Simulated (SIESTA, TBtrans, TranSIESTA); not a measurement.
# Transport through Si chain with one Au atom in line, part 2 of 4

Wanted: T(E) and the current-voltage curve of Si chain with one Au atom in line. The current runs along the third cell vector; the first and last atoms are layers of the leads.

SIESTA 5.4.2, TranSIESTA 5.4.2 and TBtrans 5.4.2; PBEsol, numerical atomic orbitals (DZP), PseudoDojo norm-conserving files converted to PSML; Green functions with half-infinite leads (the session's first sound run).

So far. Step 2 (One principal layer of the lead): SIESTA lists orbital radii in bohr. The longest on the lead's atoms, 6.82 bohr, is 3.61 Å, so two such orbitals overlap up to 7.21 Å; the nearest atoms of layers two apart are 11.00 Å apart. The projectors of the pseudopotentials let the Hamiltonian reach a little farther than the overlap. Step 3 (The junction at zero bias, case first run): The open region is not held to a fixed charge; it ends 0.0087 electron under neutrality, which is small.

### Step 4. Transmission at zero bias, case first run

This step: PBEsol, numerical atomic orbitals (DZP), PseudoDojo norm-conserving files converted to PSML; open system by non-equilibrium Green functions (TBtrans 5.4.2).

T(E) comes from the Green function of the saved Hamiltonian with both leads attached, energy by energy.

File TBT.fdf:

```
TS.Voltage 0 eV
%block TBT.k
  1 0 0 0.0
  0 1 0 0.0
  0 0 1 0.0
%endblock TBT.k
%block TBT.Contour.line
  from -2.0125 eV to 2.0125 eV
  delta 0.025 eV
  method mid-rule
%endblock TBT.Contour.line
TBT.T.Bulk true
TBT.DOS.Gf true
TBT.T.Eig 3
TBT.Elecs.Eta 0.0001 eV
TBT.DOS.A true
TBT.Current.Orb true
%include DEV.fdf
```

The run is started by

```console
$ OMP_NUM_THREADS=1 mpirun -n 2 tbtrans TBT.fdf > main.tbt0.out
```

The program printed:

```text
[set-up: chosen lines alone; mixer, timer, moment and ruler lines and repeats of a warning are left out throughout]
                           *  WELCOME TO TBtrans  *
reinit: Reading from file TBT.fdf
reinit: System Label: DEV
tbt: Number of transport k-points = 1
tbt: Electronic temperature (reference)             =  300.0000 K
tbt: No applied bias
tbt:           >> Electrodes <<
tbt: >> Left
tbt:   Chemical shift                               =    0.000000 eV
tbt:   Electronic temperature                       =  300.000000 K
tbt:   Electrode self-energy imaginary Eta          =  0.1000E-03 eV
tbt: >> Right
tbt:   Chemical shift                               =    0.000000 eV
tbt:   Electronic temperature                       =  300.000000 K
tbt:   Electrode self-energy imaginary Eta          =  0.1000E-03 eV
ts:              >> TBtrans contour <<
 Left principal cell is perfect!
 Right principal cell is perfect!
Region (5): [A]-device
  [ 5 -- 9 ]
  [ 1 -- 4 ]
  [ 5 -- 7 ]
  [ 10 -- 13 ]
  [ 7 -- 9 ]
Region (2): [TRI] device region
tbt: [memory] sum of electrode and sparse: 721.723 kB
tbt: Estimated file size of DEV.TBT.nc: 2.794 MB
[...]
Currents (ensure entire Fermi function window):
Left -> Right, V [V] / I [A]:  0.00000     V /  0.00000     A
Left -> Right, V [V] / P [W]:  0.00000     V /  0.00000     W
```

Wall time 3 s (2 MPI ranks of Arm Neoverse N1, shared host); peak memory 0.18 GiB.

Numbers from this step:

```
transmission at the Fermi level : 1.283
open channels of the lead       : 2.999
conductance                     : 1.282 G₀
thermopower                     : -2.908 μV/K
```

One spin; set to 0 where a lead has no channel. Transmission against energy, zero at the Fermi level:

```csv
energy (eV),transmission
-2.000,0
-1.800,0
-1.600,0
-1.400,0
-1.200,0.0960
-1.000,0.273
-0.800,0.535
-0.600,0.798
-0.400,1.01
-0.200,1.17
0.000,1.28
0.200,1.37
0.400,1.44
0.600,1.50
0.800,1.55
1.000,1.60
1.200,1.64
1.400,1.69
1.600,1.73
1.800,1.78
2.000,1.83
```

Mulliken DOS an atom, one spin over height of the atomic layer and energy from the Fermi level.

log10 of the mean of each cell in states/eV. Values, 12 rows by 5 columns:
```
-0.5 -0.5 -0.8 -0.5 -0.5
-0.6 -0.4 -0.8 -0.4 -0.6
-0.7 -0.4 -0.8 -0.4 -0.7
-0.7 -0.4 -0.8 -0.4 -0.7
-0.7 -0.3 -0.8 -0.3 -0.7
-0.6 -0.3 -0.8 -0.3 -0.6
-0.4 -0.2 -0.8 -0.2 -0.4
-0.2 -0.2 -0.9 -0.2 -0.2
-0.1 -0.2 -1.0 -0.2 -0.1
-0.2 -0.5 -1.4 -0.5 -0.2
-3.9 -4.4 -4.9 -4.4 -3.9
-4.4 -5.1 -4.9 -5.1 -4.4
```
Columns: height of the atomic layer (Å) from 9.9 to 19.0; rows upwards: energy from the Fermi level (eV) from -2 to 2.

One spin. The open channels of the lead by energy, zero at the Fermi level:

energy (eV), open channels of the lead and a bar:
```
   -1.400       0.00 
   -1.300       2.00 ####################
   -1.200       2.00 ####################
   -1.100       2.00 ####################
   -1.000       2.00 ####################
   -0.900       3.00 ##############################
   -0.800       3.00 ##############################
   -0.700       3.00 ##############################
   -0.600       3.00 ##############################
   -0.500       3.00 ##############################
   -0.400       3.00 ##############################
   -0.300       3.00 ##############################
   -0.200       3.00 ##############################
   -0.100       3.00 ##############################
    0.000       3.00 ##############################
    0.100       3.00 ##############################
    0.200       3.00 ##############################
    0.300       3.00 ##############################
    0.400       3.00 ##############################
    0.500       3.00 ##############################
    0.600       3.00 ##############################
    0.700       3.00 ##############################
    0.800       3.00 ##############################
    0.900       3.00 ##############################
    1.000       3.00 ##############################
    1.100       3.00 ##############################
    1.200       3.00 ##############################
    1.300       3.00 ##############################
    1.400       3.00 ##############################
    1.500       3.00 ##############################
    1.600       3.00 ##############################
    1.700       3.00 ##############################
    1.800       3.00 ##############################
    1.900       3.00 ##############################
    2.000       3.00 ##############################
```

One spin; device region. Table of density of states, device by energy, zero at the Fermi level; read off at these points:

energy (eV), density of states, device (states/eV) and a bar:
```
    -1.60       0.00 
    -1.40       0.00 
    -1.20       2.22 ######################
    -1.00       2.87 ############################
    -0.85       3.02 ##############################
    -0.80       3.01 ##############################
    -0.60       2.80 ############################
    -0.40       2.48 #########################
    -0.20       2.18 ######################
     0.00       1.93 ###################
     0.20       1.73 #################
     0.40       1.59 ################
     0.60       1.48 ###############
     0.80       1.42 ##############
     1.00       1.38 ##############
     1.20       1.37 ##############
     1.40       1.37 ##############
     1.60       1.37 ##############
     1.80       1.39 ##############
     2.00       1.40 ##############
```

The eigenchannel transmission by energy, zero at the Fermi level:

| energy (eV) | channel 1 | channel 2 | channel 3 |
| --- | --- | --- | --- |
| -1.400 | 6.4e-10 | 6.4e-10 | 5.7e-10 |
| -1.300 | 0.0109 | 0.0109 | 7.9e-10 |
| -1.200 | 0.0480 | 0.0480 | 1.3e-9 |
| -1.100 | 0.0906 | 0.0906 | 2.6e-9 |
| -1.000 | 0.136 | 0.136 | 1.1e-8 |
| -0.900 | 0.183 | 0.183 | 0.0230 |
| -0.800 | 0.227 | 0.227 | 0.0804 |
| -0.700 | 0.268 | 0.268 | 0.136 |
| -0.600 | 0.304 | 0.304 | 0.190 |
| -0.500 | 0.334 | 0.334 | 0.241 |
| -0.400 | 0.358 | 0.358 | 0.290 |
| -0.300 | 0.378 | 0.378 | 0.337 |
| -0.200 | 0.392 | 0.392 | 0.381 |
| -0.100 | 0.422 | 0.403 | 0.403 |
| 0.000 | 0.461 | 0.411 | 0.411 |
| 0.100 | 0.498 | 0.416 | 0.416 |
| 0.200 | 0.532 | 0.420 | 0.420 |
| 0.300 | 0.564 | 0.422 | 0.422 |
| 0.400 | 0.594 | 0.424 | 0.424 |
| 0.500 | 0.622 | 0.425 | 0.425 |
| 0.600 | 0.648 | 0.425 | 0.425 |
| 0.700 | 0.672 | 0.426 | 0.426 |
| 0.800 | 0.695 | 0.427 | 0.427 |
| 0.900 | 0.716 | 0.428 | 0.428 |
| 1.000 | 0.735 | 0.430 | 0.430 |
| 1.100 | 0.754 | 0.432 | 0.432 |
| 1.200 | 0.771 | 0.435 | 0.435 |
| 1.300 | 0.787 | 0.438 | 0.438 |
| 1.400 | 0.802 | 0.442 | 0.442 |
| 1.500 | 0.816 | 0.447 | 0.447 |
| 1.600 | 0.829 | 0.452 | 0.452 |
| 1.700 | 0.841 | 0.458 | 0.458 |
| 1.800 | 0.852 | 0.465 | 0.465 |
| 1.900 | 0.863 | 0.472 | 0.472 |
| 2.000 | 0.873 | 0.479 | 0.479 |

The conductance is 1.28 G0. The largest eigenchannels at the Fermi level pass 0.46, 0.41 and 0.41. By hand: With G0 = 2e²/h = 77.48 µS, G = 1.28 × 77.48 µS = 99.3 µS, a resistance of 10.1 kΩ. Mott's formula S = −(π²k²T/3e) d ln T/dE has the factor 7.33 µV/K × eV at 300 K; T(−0.05 eV) = 1.257 and T(+0.05 eV) = 1.308 give a slope of 0.396 per eV and S ≈ -2.90 µV/K, against -2.91 from the full integral. The shot noise follows from the channels: F = ΣT(1 − T)/ΣT = 0.733 / 1.28 = 0.57.

### Step 5. Self-consistent junction under bias, bias 0.1 V

This step: PBEsol, numerical atomic orbitals (DZP), PseudoDojo norm-conserving files converted to PSML; open system by non-equilibrium Green functions (TranSIESTA 5.4.2).

The lower lead's level is set to +0.05 eV and the upper one's to -0.05 eV. The run starts from the density of the voltage before, since a large jump in bias often fails to converge.

File DEV.fdf:

```
SystemLabel DEV
NumberOfAtoms 13
NumberOfSpecies 2
%block ChemicalSpeciesLabel
  1 14 Si
  2 79 Au
%endblock ChemicalSpeciesLabel
LatticeConstant 1.0 Ang
%block LatticeVectors
  9.000000 0.000000 0.000000
  0.000000 9.000000 0.000000
  0.000000 0.000000 28.884800
%endblock LatticeVectors
AtomicCoordinatesFormat Ang
%block AtomicCoordinatesAndAtomicSpecies
  4.500000 4.500000 1.100000 1
  4.500000 4.500000 3.300000 1
  4.500000 4.500000 5.500000 1
  4.500000 4.500000 7.700000 1
  4.500000 4.500000 9.900000 1
  4.500000 4.500000 12.100000 1
  4.500000 4.500000 14.442400 2
  4.500000 4.500000 16.784800 1
  4.500000 4.500000 18.984800 1
  4.500000 4.500000 21.184800 1
  4.500000 4.500000 23.384800 1
  4.500000 4.500000 25.584800 1
  4.500000 4.500000 27.784800 1
%endblock AtomicCoordinatesAndAtomicSpecies
XC.Functional GGA
XC.Authors PBEsol
PAO.BasisSize DZP
PAO.EnergyShift 0.01 Ry
PAO.SplitNorm 0.15
Mesh.Cutoff 300 Ry
ElectronicTemperature 300 K
Spin non-polarized
MaxSCFIterations 120
SCF.MustConverge true
SCF.DM.Tolerance 0.002
SCF.H.Tolerance 0.03 eV
TS.SCF.DM.Tolerance 0.0001
TS.SCF.H.Tolerance 3.675e-04 Ry
SCF.Mixer.Method Pulay
SCF.Mixer.Weight 0.1
SCF.Mixer.History 4
WriteMullikenPop 1
%block kgrid.MonkhorstPack
  1 0 0 0.0
  0 1 0 0.0
  0 0 6 0.0
%endblock kgrid.MonkhorstPack
%block TS.Elecs
  Left
  Right
%endblock TS.Elecs
%block TS.Elec.Left
  HS ELEC.TSHS
  DM-init bulk
  chemical-potential Left
  semi-inf-direction -A3
  electrode-position 1
  bulk true
  Eta 0.0001 eV
  Out-of-core true
  tbt.Out-of-core false
%endblock TS.Elec.Left
%block TS.Elec.Right
  HS ELEC.TSHS
  DM-init bulk
  chemical-potential Right
  semi-inf-direction +A3
  electrode-position end -1
  bulk true
  Eta 0.0001 eV
  Out-of-core true
  tbt.Out-of-core false
%endblock TS.Elec.Right
%block TS.ChemPots
  Left
  Right
%endblock TS.ChemPots
%block TS.ChemPot.Left
  mu V/2
  contour.eq
    begin
      C-Left
      T-Left
    end
%endblock TS.ChemPot.Left
%block TS.Contour.C-Left
  part circle
  from -130.0 eV + V/2 to -10 kT + V/2
  points 40
  method g-legendre
%endblock TS.Contour.C-Left
%block TS.Contour.T-Left
  part tail
  from prev to inf
  points 10
  method g-fermi
%endblock TS.Contour.T-Left
%block TS.ChemPot.Right
  mu -V/2
  contour.eq
    begin
      C-Right
      T-Right
    end
%endblock TS.ChemPot.Right
%block TS.Contour.C-Right
  part circle
  from -130.0 eV - V/2 to -10 kT - V/2
  points 40
  method g-legendre
%endblock TS.Contour.C-Right
%block TS.Contour.T-Right
  part tail
  from prev to inf
  points 10
  method g-fermi
%endblock TS.Contour.T-Right
TS.Elecs.Neglect.Principal true
TS.Contours.Eq.Pole 2.5 eV
%block TS.Contours.nEq
  neq
%endblock TS.Contours.nEq
%block TS.Contour.nEq.neq
  part line
  from -|V|/2 - 5 kT to |V|/2 + 5 kT
  delta 0.02 eV
  method mid-rule
%endblock TS.Contour.nEq.neq
SaveElectrostaticPotential true
DM.UseSaveDM true
SolutionMethod transiesta
TS.Voltage 0.1 eV
TS.SCF.dQ.Converge false
TS.Contours.nEq.Eta 0.005 eV
```

The run is started by

```console
$ OMP_NUM_THREADS=1 mpirun -n 2 siesta DEV.fdf > main.scf0.1.out
```

The program printed:

```text
[set-up: chosen lines alone; mixer, timer, moment and ruler lines and repeats of a warning are left out throughout]
                           *  WELCOME TO SIESTA  *
reinit: Reading from file DEV.fdf
reinit: System Label: DEV
Semicore shell(s) with  8 electrons included in the valence for Au
# WARNING: This information might be incomplete!
siesta: System type = chain
initatomlists: Number of atoms, orbitals, and projectors:     13   175   241
redata: Spin configuration                          = none
redata: Mesh Cutoff                                 =   300.0000 Ry
redata: Max. number of SCF Iter                     =      120
Total number of electrons:    67.000000
siesta: k-grid: Number of k-points = 4
ts: Voltage                                         =    0.1000 Volts
ts: Electronic temperature                          =  300.000000 K
ts: Solution method                                 =    BTD
ts:           >> Electrodes <<
ts: >> Left
ts:   Semi-infinite direction for electrode         = negative wrt. E3
ts:   Chemical shift                                =    0.050000 eV
ts:   Electronic temperature                        =  300.000000 K
ts:   Bulk H, S in electrode region                 =    T
ts: >> Right
ts:   Semi-infinite direction for electrode         = positive wrt. E3
ts:   Chemical shift                                =   -0.050000 eV
ts:   Electronic temperature                        =  300.000000 K
ts:   Bulk H, S in electrode region                 =    T
ts:            >> Residual contour <<
ts:    Number of poles                              =   16
ts:    Number of poles                              =   16
ts:          >> Equilibrium contour <<
ts:         >> non-Equilibrium contour <<
 Left principal cell is perfect!
 Right principal cell is perfect!
Attempting to read DM, EDM from TSDE file... Succeeded...
                     *  WELCOME TO TRANSIESTA  *
InitMesh: MESH = 96 x 96 x 320 = 2949120
InitMesh: Mesh cutoff (required, used) =   300.000   314.456 Ry
[...]
transiesta: Charge distribution, target =     67.00000
Total charge                  [Q]  :     66.99140
Device                        [D]  :     33.66917
Left                          [E1] :    14.64289
Left                 / device [C1] :     1.33967
Right                         [E2] :    14.64289
Right                / device [C2] :     1.33967
Other                         [O]  :      1.35711
Excess charge                [dQ]  : -8.60070E-03
ts-q:         D        E1        C1        E2        C2         dQ
ts-q:    33.665    14.643     1.347    14.643     1.330 -0.153E-01
[...]
iscf     Eharris(eV)        E_KS(eV)     FreeEng(eV)     dDmax    Ef(eV) dHmax(eV)
ts-scf:    1    -5803.786196    -5803.900032    -5803.900032  0.024841 -4.742309  0.548043
ts-q:    33.681    14.643     1.321    14.643     1.359  0.445E-02
ts-scf:    2    -5804.041558    -5804.032437    -5804.032437  0.044520 -4.742309  0.765408
ts-q:    33.668    14.643     1.338    14.643     1.341 -0.103E-01
ts-scf:    3    -5803.868019    -5803.973359    -5803.973359  0.025735 -4.742309  0.024268
ts-q:    33.672    14.643     1.337    14.643     1.342 -0.613E-02
ts-scf:    4    -5804.022618    -5803.997742    -5803.997742  0.001048 -4.742309  0.023629
ts-q:    33.669    14.643     1.337    14.643     1.342 -0.924E-02
ts-scf:    5    -5803.953152    -5803.975651    -5803.975651  0.000785 -4.742309  0.012550
ts-q:    33.669    14.643     1.336    14.643     1.343 -0.869E-02
ts-scf:    6    -5803.986432    -5803.981006    -5803.981006  0.001202 -4.742309  0.003174
ts-q:    33.669    14.643     1.336    14.643     1.343 -0.874E-02
ts-scf:    7    -5803.977466    -5803.979241    -5803.979241  0.000236 -4.742309  0.001735
ts-q:    33.669    14.643     1.336    14.643     1.343 -0.871E-02
ts-scf:    8    -5803.980144    -5803.979688    -5803.979688  0.000133 -4.742309  0.001349
ts-q:    33.669    14.643     1.336    14.643     1.343 -0.875E-02
ts-scf:    9    -5803.979352    -5803.979523    -5803.979523  0.000021 -4.742309  0.001139
SCF Convergence by DM+H criterion
max |DM_out - DM_in|         :     0.0000214183
max |H_out - H_in|      (eV) :     0.0011386194
     Q(TS) - Q(dev)          :    -0.0087478907
SCF cycle converged after 9 iterations
[...]
siesta: E_KS(eV) =            -5360.2626
[...]
Max    0.834779    constrained
[...]
Max    0.834779    constrained
[...]
transiesta: Charge distribution, target =     67.00000
Total charge                  [Q]  :     66.99125
Device                        [D]  :     33.66924
Left                          [E1] :    14.64289
Left                 / device [C1] :     1.33605
Right                         [E2] :    14.64289
Right                / device [C2] :     1.34307
Other                         [O]  :      1.35711
Excess charge                [dQ]  : -8.74789E-03
[...]
siesta: Final energy (eV):
siesta:  Band Struct. =   -1106.363620
siesta:       Kinetic =    1624.798303
siesta:       Hartree =    3956.999281
siesta:         Edftu =       0.000000
siesta:       Eso     =       0.000000
siesta:    Ext. field =       0.000000
siesta:         Exch. =   -1055.330462
siesta:         Corr. =    -100.416044
siesta:     Bulk bias =       0.000000
siesta:   Exch.-corr. =   -1155.746507
siesta:  Ion-electron =   -9651.640816
siesta:       Ion-ion =    -134.672881
siesta:       Ekinion =       0.000000
siesta: D3 dispersion =       0.000000
siesta:         Total =   -5360.262620
ts:         E-dN  =      -0.001094
ts:     Band Stru =    -841.088796
ts:       Kinetic =    1320.416350
ts:      Ion-elec =   -9790.975765
ts:         Total =   -5803.979523
siesta:         Fermi =      -4.742309
siesta: Atomic forces (eV/Ang):
siesta:      1    0.000000    0.000000   -0.059181
siesta:      2   -0.000000    0.000000    0.006160
siesta:      3   -0.000000    0.000000   -0.001265
siesta:      4   -0.000000    0.000000    0.415896
siesta:      5   -0.000000    0.000000    0.834779
siesta:      6   -0.000000    0.000000   -0.470954
siesta:      7    0.000000   -0.000000    0.007126
siesta:      8   -0.000000    0.000000    0.420983
siesta:      9   -0.000000   -0.000000   -0.829697
siesta:     10    0.000000    0.000000   -0.273884
siesta:     11   -0.000000    0.000000   -0.002125
siesta:     12    0.000000    0.000000   -0.000274
siesta:     13   -0.000000   -0.000000   -0.066547
siesta: ----------------------------------------
siesta:    Tot    0.000000    0.000000   -0.018983
[...]
WARNING: BASIS_ENTHALPY and BASIS_HARRIS_ENTHALPY files are deprecated. They will be removed in future releases.
[...]
Mulliken Atomic Populations:
Atom #   charge [q] valence [e]  Species
     1    -0.000000    4.000000  Si
     2     0.000000    4.000000  Si
     3    -0.000218    4.000218  Si
     4     0.010745    3.989255  Si
     5    -0.036038    4.036038  Si
     6    -0.061455    4.061455  Si
     7     0.176533   18.823467  Au
     8    -0.055353    4.055353  Si
     9    -0.032485    4.032485  Si
    10     0.007197    3.992803  Si
    11    -0.000178    4.000178  Si
    12     0.000000    4.000000  Si
    13     0.000000    4.000000  Si
--------------------
 Total     0.008748
[...]
dhscf: Vacuum level (max, mean) =    0.006511   -0.107403 eV
[...]
Job completed
Job completed
```

Run time: 35 s. Hardware: 2 MPI ranks; peak memory 0.79 GiB.

This step gave:

```yaml
excess_charge_of_the_open_region: -0.00875 e
```

Electrostatic, mean over the points within 1.5 Å of the atoms' projections. Table of potential energy less that at 0 V, bias 0.1 V by z:

```
z (Å)  potential energy less that at 0 V, bias 0.1 V (eV)
    0                                              0.0500
    1                                              0.0484
    2                                              0.0468
    3                                              0.0452
    4                                              0.0439
    5                                              0.0430
    6                                              0.0432
    7                                              0.0463
    8                                              0.0499
    9                                              0.0347
   10                                              0.0226
   11                                              0.0356
   12                                              0.0389
   13                                              0.0200
   14                                             0.00487
   15                                            -0.00759
   16                                             -0.0232
   17                                             -0.0413
   18                                             -0.0343
   19                                             -0.0236
   20                                             -0.0376
   21                                             -0.0502
   22                                             -0.0460
   23                                             -0.0434
   24                                             -0.0434
   25                                             -0.0444
   26                                             -0.0458
   27                                             -0.0473
   28                                             -0.0489
```

The open region is not held to a fixed charge; it ends 0.0088 electron under neutrality, which is small. Over a third of the bias falls in the electrode layers or within 2 Å of them; a longer scattering region was not tried.

[end of part 2 of 4]

[Logs are printed without paths, hosts, clocks, repeated set-up lines and the standing remarks that a program may print on its own settings, such as how far it seeks lower states.]

[Hosts, paths, dates, database ids (printed as entryN), source tags and the programs' standing remarks are cut or masked in the printed files.]

[The hand estimate by Mott's formula is printed only where it lies within 25 % of the full integral.]
